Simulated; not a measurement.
## 2H-MoSe2 bilayer, 2H (AA'): dipole of the cell against applied field, fitted and tested on a withheld row

System: 2H-MoSe2 bilayer, 2H (AA'), 4 Se and 2 Mo in the cell. Cell as run: a = 3.280, b = 3.280, c = 27.723 Å, angles 90.0, 90.0, 120.0°, 6 atoms. From the study “2H-MoSe2 bilayer (2H stacking) in a perpendicular field”.

Method: plane-wave DFT, PBE-D3(BJ), built-in PAW; response to a field along the normal, atoms held. The program's warnings: xc potential rough in thin density. Semilocal functionals give gaps that are too small, and excitons are not included. Spin-orbit coupling is left out, which matters for the bands of elements this heavy.

The table, with one value held back:

| applied field (V/Å) | dipole of the cell (e·Å) |
| --- | --- |
| -0.1 | -0.0579 |
| 0 | 0.0000 |
| 0.1 | ? |
| 0.2 | 0.1159 |
| 0.3 | 0.1738 |

Q: What dipole of the cell should the row at applied field = 0.1 V/Å hold? Fit a suitable law to the other rows.

**Law.** In a weak field the induced dipole is proportional to the field, so the points should lie on a straight line whose intercept is the permanent dipole. In symbols, p = c0 + c1 F, with dipole of the cell in e·Å.

**Fit.** Least squares on 4 rows: the means are 0.1 for F and 0.05795 for the value; the sums about the means are Sxx = 0.1 and Sxy = 0.05793. So c1 = Sxy/Sxx = 0.5793 and c0 = 0.05795 − c1 × 0.1 = 2.0000e-5.

| applied field (V/Å) | computed | fit | computed − fit |
| --- | --- | --- | --- |
| -0.1 | -0.0579 | -0.05791 | 0.00001 |
| 0 | 0.0000 | 0.00002 | -0.00002 |
| 0.2 | 0.1159 | 0.11588 | 0.00002 |
| 0.3 | 0.1738 | 0.17381 | -0.00001 |

The slope, 0.579 e Å²/V, is the response of the cell; times 14.40 eV Å it is a polarisability volume α of 8.34 Å³. Over the cell's area of 9.317 Å², 4πα/A = 11.3 Å, which in a slab model is d (1 − 1/ε).

**Prediction.** At applied field = 0.1 V/Å the law predicts 0.05795 e·Å. The computed value is 0.0579 e·Å, within one unit of its last digit of the prediction. The row lies between fitted rows, so this is an interpolation. The miss is of the size of the rounding of the printed values.

Measured cost of this study's runs, whether or not they are used above (PBE-D3(BJ), MoSe2, 6 atoms, k-mesh 18×18×1, cutoff 420 eV), all on 4 threads of Arm Neoverse N1, shared host:

| run | runs | wall time |
| --- | --- | --- |
| SCF, bands and DOS | 1 | 46 s |
| SCF and bands | 4 | 50 to 51 s each |

[Hosts, paths, dates, database ids (printed as entryN), source tags and the programs' standing remarks are cut or masked in the printed files.]

[Maps of the electrostatic potential energy from the program leave out the sawtooth potential of an applied field or a dipole correction, so their vacuum need not be flat; planar profiles and work functions include it.]
